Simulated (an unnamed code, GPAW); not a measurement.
## Cutoff, mesh and smearing for a 8-layer slab of Cu(111)

Aim: the settings at which the work function of a 8-layer slab of Cu(111) stops moving.

Program: GPAW 26.7.0 and the unnamed code. Level of theory: unnamed-code plane waves; slab in vacuum with a dipole correction, relaxation, in the first sound run; inputs show where later runs differ. Results are calculated unless marked as measured.

## 1. The structure

The cell holds 8 atoms: 8 Cu. Cell: a = 2.553 Å, b = 2.553 Å, c = 28.590 Å, α = 90.0°, β = 90.0°, γ = 60.0°. Vacuum lies along c.

## 2. Relaxation

Forces are removed first; all later runs use this geometry. The lowest 4 atoms are held at bulk positions and keep their forces.

The input, input.yaml:

```yaml
crystal:
  lattice:
    - [2.5526554801, 0.0, 0.0]
    - [1.27632774, 2.2106644929, 0.0]
    - [0.0, 0.0, 28.5896413024]
  atoms:
    - { symbol: Cu, position: [0.6666666667, 0.6666666667, 0.2448439253] }
    - { symbol: Cu, position: [0.0, 0.0, 0.3177456609] }
    - { symbol: Cu, position: [0.3333333333, 0.3333333333, 0.3906473966] }
    - { symbol: Cu, position: [0.6666666667, 0.6666666667, 0.4635491322] }
    - { symbol: Cu, position: [0.0, 0.0, 0.5364508678] }
    - { symbol: Cu, position: [0.3333333333, 0.3333333333, 0.6093526034] }
    - { symbol: Cu, position: [0.6666666667, 0.6666666667, 0.6822543391] }
    - { symbol: Cu, position: [0.0, 0.0, 0.7551560747] }
kpoints:
  mp_grid: { grid: [14, 14, 1] }
hamiltonian:
  xc: pbe
scf:
  occupations: { method: fermi_dirac, width: 0.1 }
efield:
  axis: 3
  dipole_correction: true
  ramp_width: 0.05
relax:
  f_tol: 0.02
  max_steps: 60
  constraints: [{ sites: [0, 1, 2, 3] }]
output:
  write_potential: true
  write_density: true
  volumetric_format: npy
```

Started as:

```
$ dft run input.yaml --threads 2 --pin off --max-ram 4096MiB --backend cpu --events-out ev --progress --plain --runs-dir out
```

Numbers of over 12 decimals in the logs are rounded to 6 here.

The program printed:

```text
Engine: dft, x86_64-unknown-linux-gnu
Pseudopotentials: kind: paw
Pseudopotential: Cu, paw, valence charge 19, recommended cutoff 420 eV (normal), Cu.paw
Functional definition: PBE
  parameter kappa = 0.804
  parameter beta = 0.066725
  exchange = pbe_x(kappa = kappa, mu = beta*pi^2/3)
  correlation = pbe_c(beta = beta)
Crystal: 8 atoms, lattice volume = 161.333 Å³
Basis set: ecut = 420 eV, 3221 PW (Γ), exchange–correlation on 36×36×384 points (8 copies of the dense FFT grid, shifted against one another)
Bands: 92, of which v1, the nominal top of the filled ones, is band 76 counted from 1 (75 counted from 0)
Symmetry: 6 space group operations
k-points: 24 of 196 (time reversal used)
Non-local potential: Cu, projectors of the file, l = 0: 3, l = 1: 2, l = 2: 3, l = 3: 1
PAW form: soft (Blöchl's): semilocal exchange-correlation on the pseudo side does not see the compensation charge
PAW one-centre angular grid: Cu, 590 points (default); XC on 64 Gauss nodes
Initial density: superposition of atomic densities (neutral atoms: chi_scale 0, normalization atom), corrected by the library's trained network
Initial wavefunctions: pseudopotential atomic-orbital guess
Functional: x = pbe(κ = 0.804, μ = 0.219515), c = pbe(β = 0.066725)
SCF iter   1: F=—  HF=-53000.487064 eV  |F-HF|=—  |Δ(HF+E_count)|=         —  Δρ=1.48e-3  dr2=2.70e-2  ethr=1.77e-3  p=0.000 e·Å  D=7.67e-13 V/Å  ΔV_dip=-0.00 eV  dr2_dipole=2.41e-8  V_vac-E_F(+/−)=4.69/4.69 eV  ⟨swp⟩=6.2  Hψ=8480  notcnv=0  defer=67
efield: sawtooth ramp at fractional position 0.9750 (placed from the atoms, in the widest stretch of the axis that holds none; the zero of the levels goes with the place), width 0.0500; the density the first Hamiltonian is built on has a dipole p = 0.000 e·Å; the dipole correction subtracts the counter field D = 7.67e-13 V/Å, which shifts the + side's vacuum level by -0.00 eV against the − side's; the planar-averaged density in the ramp window peaks in size at 1.2e-4 e/Å³
preconditioner: auto → LDOS  [metal: Δε(μ)=0.147 eV  Ē_g=9.389 eV  σ=0.100 eV  W_gap=0.34  n_scr=24 (ndim 8)  ℏωp=27.4 eV  f_vac=0.396  D(μ)=2.72/eV (n_scr^D=14)  β→1.0]
SCF iter   2: F=—  HF=-53000.490425 eV  |F-HF|=—  |Δ(HF+E_count)|=   3.36e-3  Δρ=3.14e-3  dr2=1.15e-2  ethr=1.78e-5  p=0.000 e·Å  D=7.18e-7 V/Å  ΔV_dip=-0.00 eV  dr2_dipole=2.05e-8  V_vac-E_F(+/−)=4.80/4.80 eV  ⟨swp⟩=2.7  Hψ=4249  notcnv=0  defer=103
SCF iter   3: F=—  HF=-53000.488462 eV  |F-HF|=—  |Δ(HF+E_count)|=   1.96e-3  Δρ=5.74e-4  dr2=5.40e-4  ethr=7.55e-6  p=-0.000 e·Å  D=-2.81e-7 V/Å  ΔV_dip=0.00 eV  dr2_dipole=6.36e-10  V_vac-E_F(+/−)=4.77/4.77 eV  ⟨swp⟩=2.0  Hψ=3018  notcnv=0  defer=103
SCF iter   4: F=—  HF=-53000.488374 eV  |F-HF|=—  |Δ(HF+E_count)|=   8.80e-5  Δρ=3.18e-4  dr2=2.51e-4  ethr=3.55e-7  p=-0.000 e·Å  D=-3.05e-7 V/Å  ΔV_dip=0.00 eV  dr2_dipole=8.46e-9  V_vac-E_F(+/−)=4.78/4.78 eV  ⟨swp⟩=2.9  Hψ=3710  notcnv=0  defer=103
SCF iter   5: F=—  HF=-53000.488381 eV  |F-HF|=—  |Δ(HF+E_count)|=   7.56e-6  Δρ=1.52e-4  dr2=6.94e-5  ethr=1.65e-7  p=-0.000 e·Å  D=-5.36e-7 V/Å  ΔV_dip=0.00 eV  dr2_dipole=4.24e-9  V_vac-E_F(+/−)=4.78/4.78 eV  ⟨swp⟩=2.2  Hψ=2775  notcnv=0  defer=103
SCF iter   6: F=—  HF=-53000.488387 eV  |F-HF|=—  |Δ(HF+E_count)|=   5.83e-6  Δρ=8.27e-5  dr2=1.02e-5  ethr=4.56e-8  p=-0.000 e·Å  D=-2.81e-7 V/Å  ΔV_dip=0.00 eV  dr2_dipole=1.49e-9  V_vac-E_F(+/−)=4.79/4.79 eV  ⟨swp⟩=2.1  Hψ=2964  notcnv=0  defer=103
SCF iter   7: F=-53000.488386 eV  HF=-53000.488386 eV  |F-HF|=1.53e-7  |Δ(HF+E_count)|=   4.51e-7  Δρ=2.05e-5  dr2=9.71e-7  ethr=6.58e-9  p=-0.000 e·Å  D=-1.99e-7 V/Å  ΔV_dip=0.00 eV  dr2_dipole=2.17e-10  V_vac-E_F(+/−)=4.79/4.79 eV  ⟨swp⟩=11.7  Hψ=20957  notcnv=0
SCF 1 converged in 7 iterations: F = -53000.488386 eV  dr2 = 9.71e-7
  greatest PAW one-centre occupation: 1.000 electrons in one spin orbital (limit 2), on the Cu atom at site 0 (counted from 0), in its partial waves of l = 0
relax step   1: F+E_penalty+E_count = -53000.48838629 eV  Δ(F+E_penalty+E_count) = +0.000e0 eV  max|allowed force component| = 3.194e-2 eV/Å  Δτ_max = 0.0000 Å  (7 SCF iters, dr2 threshold 1.00e-5 eV, accepted)
Initial density: handed on by an earlier stage of this run
Initial wavefunctions: those handed on with the density
iter 1 solved again at ethr=1.38e-6 eV; its pass at ethr=3.10e-3 eV (dr2=2.10e-3 eV) is discarded
SCF iter   1: F=—  HF=-53000.490202 eV  |F-HF|=—  |Δ(HF+E_count)|=         —  Δρ=1.56e-3  dr2=2.14e-3  ethr=1.38e-6  p=0.000 e·Å  D=4.09e-7 V/Å  ΔV_dip=-0.00 eV  dr2_dipole=2.23e-5  V_vac-E_F(+/−)=4.79/4.79 eV  ⟨swp⟩=2.9  Hψ=6859  notcnv=0  defer=138
efield: sawtooth ramp at fractional position 0.9750 (handed on by an earlier solve), width 0.0500; the density the first Hamiltonian is built on has a dipole p = 0.000 e·Å; the dipole correction subtracts the counter field D = 4.09e-7 V/Å, which shifts the + side's vacuum level by -0.00 eV against the − side's; the planar-averaged density in the ramp window peaks in size at 6.3e-5 e/Å³
preconditioner: auto → LDOS  [metal: Δε(μ)=0.130 eV  Ē_g=9.434 eV  σ=0.100 eV  W_gap=0.30  n_scr=24 (ndim 8)  ℏωp=27.4 eV  f_vac=0.396  D(μ)=2.71/eV (n_scr^D=14)  β→1.0]
SCF iter   2: F=—  HF=-53000.489352 eV  |F-HF|=—  |Δ(HF+E_count)|=   8.50e-4  Δρ=7.33e-4  dr2=9.99e-4  ethr=1.38e-6  p=0.000 e·Å  D=5.09e-4 V/Å  ΔV_dip=-0.01 eV  dr2_dipole=1.92e-4  V_vac-E_F(+/−)=4.78/4.80 eV  ⟨swp⟩=2.0  Hψ=3691  notcnv=0  defer=138
SCF iter   3: F=—  HF=-53000.489317 eV  |F-HF|=—  |Δ(HF+E_count)|=   3.48e-5  Δρ=9.78e-4  dr2=1.02e-3  ethr=6.57e-7  p=-0.000 e·Å  D=-1.88e-4 V/Å  ΔV_dip=0.01 eV  dr2_dipole=9.50e-5  V_vac-E_F(+/−)=4.80/4.80 eV  ⟨swp⟩=2.0  Hψ=3841  notcnv=0  defer=138
SCF iter   4: F=—  HF=-53000.489143 eV  |F-HF|=—  |Δ(HF+E_count)|=   1.74e-4  Δρ=2.18e-4  dr2=5.51e-5  ethr=6.57e-7  p=-0.000 e·Å  D=-6.45e-5 V/Å  ΔV_dip=0.00 eV  dr2_dipole=7.34e-6  V_vac-E_F(+/−)=4.80/4.80 eV  ⟨swp⟩=2.0  Hψ=2889  notcnv=0  defer=138
SCF iter   5: F=—  HF=-53000.489093 eV  |F-HF|=—  |Δ(HF+E_count)|=   5.00e-5  Δρ=1.03e-4  dr2=1.27e-5  ethr=3.62e-8  p=-0.000 e·Å  D=-6.88e-6 V/Å  ΔV_dip=0.00 eV  dr2_dipole=2.49e-6  V_vac-E_F(+/−)=4.80/4.80 eV  ⟨swp⟩=2.0  Hψ=3144  notcnv=0  defer=138
SCF iter   6: F=—  HF=-53000.489091 eV  |F-HF|=—  |Δ(HF+E_count)|=   1.92e-6  Δρ=1.75e-5  dr2=3.81e-7  ethr=8.34e-9  p=-0.000 e·Å  D=-8.89e-6 V/Å  ΔV_dip=0.00 eV  dr2_dipole=8.15e-8  V_vac-E_F(+/−)=4.80/4.80 eV  ⟨swp⟩=2.0  Hψ=3396  notcnv=0  defer=138
SCF iter   7: F=-53000.489092 eV  HF=-53000.489092 eV  |F-HF|=7.60e-8  |Δ(HF+E_count)|=   2.78e-7  Δρ=5.44e-6  dr2=3.57e-8  ethr=6.58e-11  p=-0.000 e·Å  D=-8.52e-6 V/Å  ΔV_dip=0.00 eV  dr2_dipole=6.01e-9  V_vac-E_F(+/−)=4.80/4.80 eV  ⟨swp⟩=10.8  Hψ=16927  notcnv=0
SCF 2 converged in 7 iterations: F = -53000.489092 eV  dr2 = 3.57e-8
relax step   2: F+E_penalty+E_count = -53000.48909178 eV  Δ(F+E_penalty+E_count) = -7.055e-4 eV  max|allowed force component| = 1.875e-2 eV/Å  Δτ_max = 0.0151 Å  (7 SCF iters, accepted)
SCF iter   1: F=—  HF=-53000.491782 eV  |F-HF|=—  |Δ(HF+E_count)|=         —  Δρ=2.26e-3  dr2=4.51e-3  ethr=2.95e-5  p=-0.000 e·Å  D=-7.83e-6 V/Å  ΔV_dip=0.00 eV  dr2_dipole=8.27e-5  V_vac-E_F(+/−)=4.80/4.80 eV  ⟨swp⟩=4.8  Hψ=4641  notcnv=0  defer=138
efield: sawtooth ramp at fractional position 0.9750 (handed on by an earlier solve), width 0.0500; the density the first Hamiltonian is built on has a dipole p = -0.000 e·Å; the dipole correction subtracts the counter field D = -7.83e-6 V/Å, which shifts the + side's vacuum level by +0.00 eV against the − side's; the planar-averaged density in the ramp window peaks in size at 6.5e-5 e/Å³
preconditioner: auto → LDOS  [metal: Δε(μ)=0.129 eV  Ē_g=9.428 eV  σ=0.100 eV  W_gap=0.30  n_scr=24 (ndim 8)  ℏωp=27.4 eV  f_vac=0.395  D(μ)=2.72/eV (n_scr^D=14)  β→1.0]
SCF iter   2: F=—  HF=-53000.490023 eV  |F-HF|=—  |Δ(HF+E_count)|=   1.76e-3  Δρ=1.20e-3  dr2=2.82e-3  ethr=2.97e-6  p=0.001 e·Å  D=8.41e-4 V/Å  ΔV_dip=-0.02 eV  dr2_dipole=1.09e-3  V_vac-E_F(+/−)=4.78/4.80 eV  ⟨swp⟩=2.2  Hψ=4307  notcnv=0  defer=138
SCF iter   3: F=—  HF=-53000.489941 eV  |F-HF|=—  |Δ(HF+E_count)|=   8.14e-5  Δρ=1.51e-3  dr2=2.78e-3  ethr=1.86e-6  p=-0.000 e·Å  D=-2.20e-4 V/Å  ΔV_dip=0.01 eV  dr2_dipole=6.02e-4  V_vac-E_F(+/−)=4.81/4.80 eV  ⟨swp⟩=2.1  Hψ=3861  notcnv=0  defer=138
SCF iter   4: F=—  HF=-53000.489529 eV  |F-HF|=—  |Δ(HF+E_count)|=   4.12e-4  Δρ=1.23e-4  dr2=1.29e-4  ethr=1.83e-6  p=0.000 e·Å  D=6.15e-5 V/Å  ΔV_dip=-0.00 eV  dr2_dipole=1.12e-4  V_vac-E_F(+/−)=4.80/4.80 eV  ⟨swp⟩=2.0  Hψ=3213  notcnv=0  defer=138
SCF iter   5: F=—  HF=-53000.489541 eV  |F-HF|=—  |Δ(HF+E_count)|=   1.14e-5  Δρ=2.13e-4  dr2=4.88e-5  ethr=8.47e-8  p=-0.000 e·Å  D=-9.75e-6 V/Å  ΔV_dip=0.00 eV  dr2_dipole=6.34e-6  V_vac-E_F(+/−)=4.80/4.80 eV  ⟨swp⟩=2.0  Hψ=3083  notcnv=0  defer=138
SCF iter   6: F=—  HF=-53000.489482 eV  |F-HF|=—  |Δ(HF+E_count)|=   5.85e-5  Δρ=5.07e-5  dr2=2.63e-6  ethr=3.21e-8  p=-0.000 e·Å  D=-3.49e-5 V/Å  ΔV_dip=0.00 eV  dr2_dipole=1.17e-7  V_vac-E_F(+/−)=4.80/4.80 eV  ⟨swp⟩=2.0  Hψ=3000  notcnv=0  defer=138
SCF iter   7: F=—  HF=-53000.489482 eV  |F-HF|=—  |Δ(HF+E_count)|=   5.78e-8  Δρ=7.43e-6  dr2=1.15e-7  ethr=1.73e-9  p=-0.000 e·Å  D=-2.39e-5 V/Å  ΔV_dip=0.00 eV  dr2_dipole=4.50e-8  V_vac-E_F(+/−)=4.80/4.80 eV  ⟨swp⟩=2.0  Hψ=3617  notcnv=0  defer=138
SCF iter   8: F=—  HF=-53000.489483 eV  |F-HF|=—  |Δ(HF+E_count)|=   4.59e-7  Δρ=9.94e-6  dr2=1.19e-7  ethr=6.58e-11  p=-0.000 e·Å  D=-2.19e-5 V/Å  ΔV_dip=0.00 eV  dr2_dipole=1.47e-8  V_vac-E_F(+/−)=4.80/4.80 eV  ⟨swp⟩=10.1  Hψ=16497  notcnv=0
SCF iter   9: F=-53000.489483 eV  HF=-53000.489483 eV  |F-HF|=5.68e-10  |Δ(HF+E_count)|=   6.54e-8  Δρ=3.03e-6  dr2=1.18e-8  ethr=6.58e-11  p=-0.000 e·Å  D=-2.26e-5 V/Å  ΔV_dip=0.00 eV  dr2_dipole=3.21e-13  V_vac-E_F(+/−)=4.80/4.80 eV  ⟨swp⟩=7.8  Hψ=15534  notcnv=0
SCF 3 converged in 9 iterations: F = -53000.489483 eV  dr2 = 1.18e-8
  greatest PAW one-centre occupation: 1.000 electrons in one spin orbital (limit 2), on the Cu atom at site 7 (counted from 0), in its partial waves of l = 0
relax step   3: F+E_penalty+E_count = -53000.48948267 eV  Δ(F+E_penalty+E_count) = -3.909e-4 eV  max|allowed force component| = 3.454e-4 eV/Å  Δτ_max = 0.0218 Å  (9 SCF iters, accepted)
NSCF: frozen V_eff on 24 k-points
the band table was solved once a step of the walk had ended and its energy, with any forces and stress, was formed, with the checks that follow a solve (10916 applications of the Hamiltonian). They found nothing against the state; the energy, forces and stress were not computed again (output.eigenvalues in the input reference)
WARN: The output density's exchange-correlation potential varies sharply where the density is thin. Do not read a vacuum level from v_tot or v_xc, or from such a field of the output density. On a cell that repeats whose density bears no net charge and no dipole along the vacuum's axis use v_es (v_loc + v_h of the components); under efield.dipole_correction with no amplitude use v_es + v_field, which holds any externa [...]
SCF converged after 9 iterations
Free energy (F): -53000.489483 eV
Harris-Foulkes:  -53000.489483 eV  (|F-HF|=5.68e-10)
Internal energy: -53000.399302 eV  (E = F + TS)
E sigma→0 (E₀):  -53000.444392 eV
Entropy (-TS):   -0.090181 eV (-11.273 meV/atom)
Fermi energy:    7.882959 eV
Dipole field:    D = -0.000022 V/Å  (p = -0.000019 e·Å, saw-weighted, corrected)
Work function:   Φ+ = 4.7975 eV   Φ− = 4.7968 eV
Levels:          The Fermi level and band energies are counted from a zero that moves with the ramp; work functions are not
--- Per-component energies (eV) ---
  E_band       = -4216.634870
  E_kinetic    = 2398.354972
  E_local      = -341704.236685  (includes V_loc(G=0)·N_el)
  E_nonlocal   = 3122.532524
  E_hartree    = 168255.025393
  E_xc         = -714.351581
  E_vxc        = -921.642970  (∫ρ·V_xc dr)
  E_paw        = -13306.781131  (= ΣΔE_a)
  E_vpaw       = -3621.708324  (= ΣTr[D̂ρ^β])
  E_aug_tail   = 0.002262  (compensation charges beyond the density's cutoff)
  E_efield     = 0.000000  (sawtooth field / dipole correction)
  E_vefield    = 0.000050  (∫n·V_field dr)
  E_ewald      = 128949.054944
  E_smearing   = -0.090181  (= −TS)
  E_closure    = 0.000000  (closes the sum)
  Σ components = -53000.489483   (vs F -53000.489483, Δ=0.00e0)
--- Forces (eV/Å), atoms counted from 1 ---
  atom   1  Cu     0.00000000     0.00000000    -0.00107971
  atom   2  Cu     0.00000000    -0.00000000    -0.03156699
  atom   3  Cu     0.00000000    -0.00000000    -0.01397963
  atom   4  Cu    -0.00000000     0.00000000     0.04547722
  atom   5  Cu     0.00000000    -0.00000000     0.00032172
  atom   6  Cu     0.00000000     0.00000000     0.00034543
  atom   7  Cu     0.00000000     0.00000000     0.00032808
  atom   8  Cu    -0.00000000     0.00000000     0.00006487
  max |Σ_I F_I| component: 8.90e-5 eV/Å
--- Band table (eV; the first three rows and the last of 24) ---
  k-point 0: bands = [... 72 lower, 5.9804, 6.1305, 6.1305, 6.2524, 6.2524, 6.2817, 6.2817, 7.1402, ... 12 higher]
  k-point 1: bands = [... 72 lower, 5.9907, 6.0450, 6.1322, 6.2138, 6.2539, 6.2848, 6.6302, 7.5358, ... 12 higher]
  k-point 2: bands = [... 72 lower, 5.9867, 6.1352, 6.1569, 6.2577, 6.2930, 6.5847, 7.2710, 8.3010, ... 12 higher]
  k-point 23: bands = [... 72 lower, 10.5284, 10.5356, 10.6595, 10.8706, 11.1906, 11.5486, 11.9624, 12.3975, ... 12 higher]
--- Relaxed structure (3 steps of the walk, 3 accepted, 0 SCFs on fresh bases) ---
  F+E_penalty+E_count = -53000.48948267 eV   max|allowed force component| = 3.454e-4 eV/Å
  atoms:
    - { symbol: Cu, position: [0.666667, 0.666667, 0.2448439253] }
    - { symbol: Cu, position: [0.0, 0.0, 0.3177456609] }
    - { symbol: Cu, position: [0.333333, 0.333333, 0.3906473966] }
    - { symbol: Cu, position: [0.666667, 0.666667, 0.4635491322] }
    - { symbol: Cu, position: [-5.290854099440195e-19, 2.6454270497719133e-19, 0.537089] }
    - { symbol: Cu, position: [0.333333, 0.333333, 0.610381] }
    - { symbol: Cu, position: [0.666667, 0.666667, 0.683544] }
    - { symbol: Cu, position: [-1.0645353188252314e-18, 5.322676594230408e-19, 0.756440] }
```

It took 27 s on 2 threads of Intel Xeon 6975P-C (Granite Rapids), shared host; peak memory 0.66 GiB.

Step by step:

| step | energy less that of the first step (eV) | largest force component (eV/Å) |
| --- | --- | --- |
| 1 | 0.0000 | 0.0319 |
| 2 | -0.0007 | 0.0187 |
| 3 | -0.0011 | 0.0003 |

Forces are held to the 6 operations that the run works with; a distortion that breaks them can't arise in this run.

The atoms that moved most (Å):

| atom | dx | dy | dz | length |
| --- | --- | --- | --- | --- |
| Cu7 | 0.000 | 0.000 | 0.037 | 0.037 |
| Cu8 | 0.000 | 0.000 | 0.037 | 0.037 |
| Cu6 | 0.000 | 0.000 | 0.029 | 0.029 |
| Cu5 | 0.000 | 0.000 | 0.018 | 0.018 |

The relaxed structure:

```cif
data_structure
_symmetry_space_group_name_H-M 'P 1'
_symmetry_Int_Tables_number 1
_cell_length_a 2.5527
_cell_length_b 2.5527
_cell_length_c 28.5896
_cell_angle_alpha 90.000
_cell_angle_beta 90.000
_cell_angle_gamma 60.000
_cell_volume 161.33
loop_
_atom_site_label
_atom_site_type_symbol
_atom_site_fract_x
_atom_site_fract_y
_atom_site_fract_z
_atom_site_occupancy
Cu1 Cu 0.66667 0.66667 0.24484 1
Cu2 Cu 0.00000 0.00000 0.31775 1
Cu3 Cu 0.33333 0.33333 0.39065 1
Cu4 Cu 0.66667 0.66667 0.46355 1
Cu5 Cu 0.00000 0.00000 0.53709 1
Cu6 Cu 0.33333 0.33333 0.61038 1
Cu7 Cu 0.66667 0.66667 0.68354 1
Cu8 Cu 0.00000 0.00000 0.75644 1
```

This step gave:

| Quantity | Value |
| --- | --- |
| free energy | -53000.4895 eV |
| smearing term TS | 0.09018 eV |
| symmetry operations | 6 |
| upper work function | 4.798 eV |
| lower work function | 4.797 eV |
| dipole along the normal | -1.94e-5 e·Å |
| dipole field | -2.18e-5 V/Å |
| vacuum level above | 12.68 eV |
| vacuum level below | 12.68 eV |

The electrostatic potential energy of an electron (with the applied field's), less the Fermi level, planar mean oscillates, so the rows of the table below give means over windows of 2.08 Å about each position, cut where the curve ends. Its maxima inside the range that stand out by 2 % of the span (Å: eV): 8.0: -0.0196, 10.1: -0.0276, 12.2: -0.0194, 14.3: 0.0817, 16.4: 0.0447, 18.5: -0.00147, 20.5: -0.0649. Its minima: 7.0: -17.3, 9.1: -17.5, 11.2: -17.5, 13.3: -17.5, 15.3: -17.5, 17.4: -17.4, 19.5: -17.5, 21.6: -17.3.

The electrostatic potential energy of an electron (with the applied field's), less the Fermi level, planar mean by z; means over each step:

| z (Å) | electrostatic potential energy of an electron (with the applied field's), less the Fermi level, planar mean (eV) |
| --- | --- |
| 1.04 | 4.80 |
| 3.12 | 4.79 |
| 5.20 | 3.60 |
| 7.28 | -8.71 |
| 9.36 | -8.87 |
| 11.44 | -8.84 |
| 13.52 | -8.81 |
| 15.60 | -8.82 |
| 17.68 | -8.82 |
| 19.76 | -8.87 |
| 21.84 | -8.22 |
| 23.92 | 4.47 |
| 26.00 | 4.80 |
| 28.08 | 4.80 |

The valence density, planar mean oscillates, so the rows of the table below give means over windows of 2.08 Å about each position, cut where the curve ends. Its maxima inside the range that stand out by 2 % of the span (Å: e/Å³): 7.0: 4.72, 9.1: 4.72, 11.2: 4.72, 13.3: 4.72, 15.3: 4.71, 17.4: 4.69, 19.5: 4.67, 21.6: 4.67. Its minima: 8.0: 0.243, 10.1: 0.245, 12.2: 0.245, 14.3: 0.239, 16.4: 0.242, 18.5: 0.244, 20.5: 0.244.

Table of valence density, planar mean by z; means over each step:

z (Å), valence density, planar mean (e/Å³) and a bar:
```
     3.12       0.00 
     5.20       0.05 #
     7.28       1.61 ##############################
     9.36       1.62 ##############################
    11.44       1.62 ##############################
    13.52       1.62 ##############################
    15.60       1.62 ##############################
    17.68       1.62 ##############################
    19.76       1.62 ##############################
    21.84       1.58 #############################
    23.92       0.01 
    26.00       0.00
```

The relaxation lowered the energy of the cell by 0.00110 eV.

[end of part 1 of 3]

[Logs are printed without paths, hosts, clocks, repeated set-up lines and the standing remarks that a program may print on its own settings, such as how far it seeks lower states.]

[Hosts, paths, dates, database ids (printed as entryN), source tags and the programs' standing remarks are cut or masked in the printed files.]
